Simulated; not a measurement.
# GaN (honeycomb multilayer): a band-gap study from PBE to G0W0 at the band limit, part 2 of 2

Aim: a best estimate of the quasiparticle gap of GaN (honeycomb multilayer), with each correction and its cost laid out.

Density functionals, hybrids, G0W0, plane waves, PAW. Known limits of the many-body steps: not at the basis limit; coarse mesh for a sheet; no spin-orbit coupling.

So far. Step 4 (HSE06): The gap stands +1.26 eV against PBE. Step 5 (G0W0, 6×6×1 mesh, 127 empty bands, screening to 36 eV …): The gap on the mesh goes from 2.10 eV to 3.60 eV, a correction of +1.50 eV. Between the two edge states, bare exchange in place of the xc potential would open the gap by 7.74 eV, and correlation takes back 6.24 eV. The start differs from the 2.04 eV found before because this mesh misses an edge.

### Step 6. G0W0, 6×6×1 mesh, 309 empty bands, screening to 65 eV, PAW set soft_1 files

Level of this step: G0W0 on PBE, plane waves, PAW; PAW set soft_1.

Bands and screening cutoff are moved together, since each hides the error of the other.

Input file input.yaml:

```yaml
crystal:
  lattice:
    - [3.2666589808, 0.0, 0.0]
    - [-1.6333294904, 2.8290096629, 0.0]
    - [0.0, 0.0, 28.1]
  atoms:
    - { symbol: Ga, position: [0.3333333333, 0.6666666667, 0.4589576017] }
    - { symbol: "N", position: [0.6666666667, 0.3333333333, 0.456421385] }
    - { symbol: Ga, position: [0.6666666667, 0.3333333333, 0.5410423983] }
    - { symbol: "N", position: [0.3333333333, 0.6666666667, 0.543578615] }
  periodic: [true, true, false]
kpoints:
  mp_grid: { grid: [6, 6, 1] }
hamiltonian:
  xc: pbe
  pseudopotentials: { kind: paw, paw: { folder: soft_1 } }
scf:
  occupations: { method: fixed }
  convergence: { dr2_threshold: 1.0e-10 }
gw:
  n_empty_bands: 309
  ecut_chi: 65.0
  qp_bands: [v2, c2]
  qp_kpoints: band_edges
  screening: { model: contour_deformation }
```

Started as:

```
$ dft run input.yaml --threads 4 --pin off --max-ram 17510MiB --backend cpu --events-out ev --progress --plain --runs-dir out
```

Numbers of over 12 decimals in the logs are rounded to 6 here.

What it wrote:

```text
[...]
Crystal: 4 atoms, lattice volume = 259.684 Å³
Basis set: ecut = 420 eV, 5169 PW (Γ)
Bands: 22, of which v1, the nominal top of the filled ones, is band 18 counted from 1 (17 counted from 0)
Symmetry: 12 space group operations
[...]
k-points: 7 of 36
[...]
SCF iter   1: F=—  HF=-8339.372371 eV  |F-HF|=—  |Δ(HF+E_count)|=         —  Δρ=7.25e-2  dr2=1.67e1  ethr=3.10e-3  ⟨swp⟩=6.0  Hψ=762  notcnv=0  defer=12
[...]
SCF iter  13: F=-8334.659625 eV  HF=-8334.659625 eV  |F-HF|=1.82e-11  |Δ(HF+E_count)|=  1.35e-10  Δρ=7.73e-8  dr2=1.45e-11  ethr=1.00e-12  ⟨swp⟩=10.0  Hψ=784  notcnv=0
SCF 1 converged in 13 iterations: F = -8334.659625 eV  dr2 = 1.45e-11
[...]
G₀W₀ screening: q 1/7
[... further progress lines ...]
SCF converged after 13 iterations
Free energy (F): -8334.659625 eV
[...]
Internal energy: -8334.659625 eV  (E = F + TS)
E sigma→0 (E₀):  -8334.659625 eV
Fermi energy:    -5.394707 eV
[...]
--- Band table (eV; the first three rows and the last of 7) ---
  k-point 0: bands = [... 14 lower, -6.2516, -6.2516, -5.6725, -5.6725, -3.2904, -1.6961 (-1.6960°), -0.5524, -0.2365]
  k-point 1: bands = [... 14 lower, -7.3363, -6.7954, -6.0793, -5.7244, -1.9285, -1.0085 (-1.0085°), 0.0929, 0.3227]
  k-point 2: bands = [... 14 lower, -7.8029, -7.6975, -6.8247, -5.4283, -0.9581, -0.4908, 0.4890, 1.4897]
  k-point 6: bands = [... 14 lower, -10.3622, -9.0111, -6.0216, -6.0216, 0.6992, 0.6992, 2.4330, 2.5477]
  ° read free of the cell's end (the report's vacuum.weakly_bound_levels)
[...]
bands read: the sum over 327 bands ends inside a degenerate multiplet in 2 slots, whose members it reads at an even weight; the widest, k=0: bands 327 to 328 (counted from 1) at 1/2 each
[...]
0    17     -5.6725   -24.1481     3.0522   -20.4514  0.7601    -6.3261    -6.3169  root
     0    18     -5.6725   -24.1481     3.0522   -20.4514  0.7601    -6.3261    -6.3169  root
     0    19     -3.2904    -9.8368    -2.9756   -13.7728  0.8033    -2.3102    -2.3300  root
     0    20     -1.6961   -11.1662    -3.2251   -15.7316  0.7825    -0.3040    -0.3557  root
     1    17     -6.0793   -23.5364     3.1267   -19.7428  0.7575    -6.7566    -6.7463  root
     1    18     -5.7244   -20.5003     3.0800   -16.7167  0.7500    -6.4407    -6.4279  root
     1    19     -1.9285    -9.6816    -2.9292   -13.6319  0.7968    -0.8824    -0.9074  root
     1    20     -1.0085    -8.2771    -2.9338   -12.3023  0.7948     0.1161     0.0830  root
     2    17     -6.8247   -22.5097     3.2837   -18.5304  0.7516    -7.5325    -7.5202  root
     2    18     -5.4283   -21.2436     3.1911   -17.4011  0.7470    -6.0902    -6.0796  root
     2    19     -0.9581    -7.5725    -3.4158   -11.9189  0.7998    -0.0059    -0.0275  root
     2    20     -0.4908    -8.8947    -3.5397   -13.5409  0.7902     0.6500     0.6156  root
     3    17     -6.9608   -20.4628     3.4342   -16.2071  0.7346    -7.8031    -7.7823  root
     3    18     -5.6145   -21.4800     3.2720   -17.5110  0.7450    -6.3242    -6.3115  root
     3    19     -1.2940    -7.9348    -3.5714   -12.3781  0.8033    -0.4044    -0.4222  root
     3    20      0.0034    -9.6270    -3.8521   -14.6547  0.7870     1.2180     1.1790  root
     4    17     -7.0664   -22.2830     3.2864   -18.2458  0.7502    -7.8322    -7.8172  root
     4    18     -5.3947   -21.1273     3.1599   -17.3253  0.7481    -6.0469    -6.0368  root
     4    19     -0.5401    -8.3012    -3.2052   -12.5616  0.7924     0.5464     0.5152  root
     4    20     -0.5339    -6.0098    -3.0439    -9.9114  0.8035     0.3417     0.3237  root
     5    17     -6.9551   -20.3947     3.4053   -16.1569  0.7357    -7.8070    -7.7876  root
     5    18     -5.4672   -21.6405     3.2566   -17.7360  0.7455    -6.1256    -6.1151  root
     5    19     -0.3425    -6.8210    -3.5579   -11.2525  0.7969     0.5499     0.5311  root
     5    20      0.6984    -7.7931    -3.7191   -12.6175  0.7735     1.8400     1.8037  root
     6    17     -6.0216   -21.1646     3.2893   -17.1519  0.7429    -6.7590    -6.7449  root
     6    18     -6.0216   -21.1646     3.2893   -17.1519  0.7429    -6.7590    -6.7449  root
     6    19      0.6992    -6.7948    -3.7958   -11.5710  0.7807     1.7071     1.6796  root
     6    20      0.6992    -6.7948    -3.7958   -11.5710  0.7807     1.7071     1.6796  root
```

It took 41 s on 4 threads of Arm Neoverse V2, shared host; peak memory 1.6 GiB; 2.6 min of CPU time.

Numbers from this step:

| Quantity | Value |
| --- | --- |
| bands summed | 327 |
| plane waves in the screening matrix | 301 |
| q-points in the mesh | 36 |
| G0W0 gap on the mesh | 3.707 eV |
| k of the valence top | 0.1667, 0.1667, 0 |
| k of the conduction bottom | 0, 0, 0 |
| starting gap on the mesh | 2.104 eV |
| Z at the valence top | 0.7481 |
| Z at the conduction bottom | 0.8033 |
| least direct G0W0 gap on the computed points | 3.987 eV |

Against the run with 6×6×1 mesh, 127 empty bands, screening to 36 eV, PAW set soft_1 files, the gap moves by +0.11 eV.

Limits: finite bands, cutoff and mesh; coarse mesh for a sheet; no spin-orbit coupling. v1 is the top filled band, c1 the lowest empty one. Levels before and after the correction, in eV, zero at the valence-band top of each column:

```
           conduction bottom  valence top
Kohn-Sham               2.10         0.00
     G0W0               3.71         0.00
```

```
                        level  occupation  energy (eV)
Kohn-Sham             Γ v2-v1           2       -0.278
Kohn-Sham                Γ c1           0        2.104
Kohn-Sham                Γ c2           0        3.699
Kohn-Sham  (0.167 0.167 0) v2           2       -1.672
Kohn-Sham  (0.167 0.167 0) v1           2        0.000
Kohn-Sham  (0.167 0.167 0) c1           0        4.855
Kohn-Sham  (0.167 0.167 0) c2           0        4.861
     G0W0             Γ v2-v1           2       -0.280
     G0W0                Γ c1           0        3.707
     G0W0                Γ c2           0        5.681
     G0W0  (0.167 0.167 0) v2           2       -1.780
     G0W0  (0.167 0.167 0) v1           2        0.000
     G0W0  (0.167 0.167 0) c1           0        6.552
     G0W0  (0.167 0.167 0) c2           0        6.361
```

How the two edges are built up, in eV (the quasiparticle level is the starting level plus Σx plus Σc less Vxc):

```
      run               edge  start      Σx     Σc     Vxc     Z     QP
145 bands        valence top  -5.39  -21.13   3.34  -17.33  0.75  -5.86
145 bands  conduction bottom  -3.29   -9.84  -2.90  -13.77  0.81  -2.25
327 bands        valence top  -5.39  -21.13   3.16  -17.33  0.75  -6.04
327 bands  conduction bottom  -3.29   -9.84  -2.98  -13.77  0.80  -2.33
```

### Step 7. The ladder

Times are wall times on 4 threads of Arm Neoverse V2, shared host, good to a factor of about two. G0W0 rows are gaps on the mesh, lowered by the amount that the mesh misses the start's edges, a rough step that assumes the same correction there.

```
                     level  gap (eV)  least direct gap (eV)   time
                       PBE      2.04                   2.38  1.7 s
                   PBE+SOC      2.04                   2.38    6 s
                     HSE06      3.30                   3.61   36 s
G0W0@PBE (127 empty bands)      3.54                      -   12 s
G0W0@PBE (309 empty bands)      3.64                      -   41 s
```

### Step 8. Adding up the best estimate

```
                                                                   term       eV  running total (eV)
                                             G0W0 on the mesh, top rung    3.707               3.707
to the limit, by a line in one over the bands through the two top rungs   +0.084               3.791
                                                band edges off the mesh   −0.064               3.727
                                            spin-orbit change, from PBE  +0.0003               3.727
```

### Step 9. What came out

* PBE gap: 2.04 eV, indirect
* HSE06: 3.30 eV
* G0W0, top rung on the mesh: 3.71 eV
* best estimate, G0W0@PBE with spin-orbit change: 3.73 eV
* GW settings of the top rung: 6×6×1 mesh, 309 empty bands, screening to 65 eV, PAW set soft_1 files
* known limits: one-shot GW, static lattice; one k mesh, untested; coarse mesh for a sheet

In words: The best estimate for G0W0@PBE is 3.73 eV, indirect by PBE+SOC, against 2.04 eV at the start (both with spin-orbit coupling). The limit rests on the two highest rungs, unchecked by another pair. The term for edges off the mesh assumes that the correction there equals that on the mesh, which is rough. Among the functionals HSE06 comes nearest: −0.43 eV from the estimate. All runs took 96 s, 55 % of it in G0W0. The mesh in the plane is coarse for a sheet; gap and any exciton binding can still move on denser ones.

[Paths, hosts, dates, memory and timing lines, banners, echoed tables and standing remarks are left out of the program output.]

[Logs are printed without paths, hosts, clocks, repeated set-up lines and the standing remarks that a program may print on its own settings, such as how far it seeks lower states.]

[Runs of the session that timed out or met a known fault of the program may be left out.]

[Cells called generated may have been cut or substituted from an entry of the Crystallography Open Database or the Materials Project.]

[Hosts, paths, dates, database ids (printed as entryN), source tags and the programs' standing remarks are cut or masked in the printed files.]
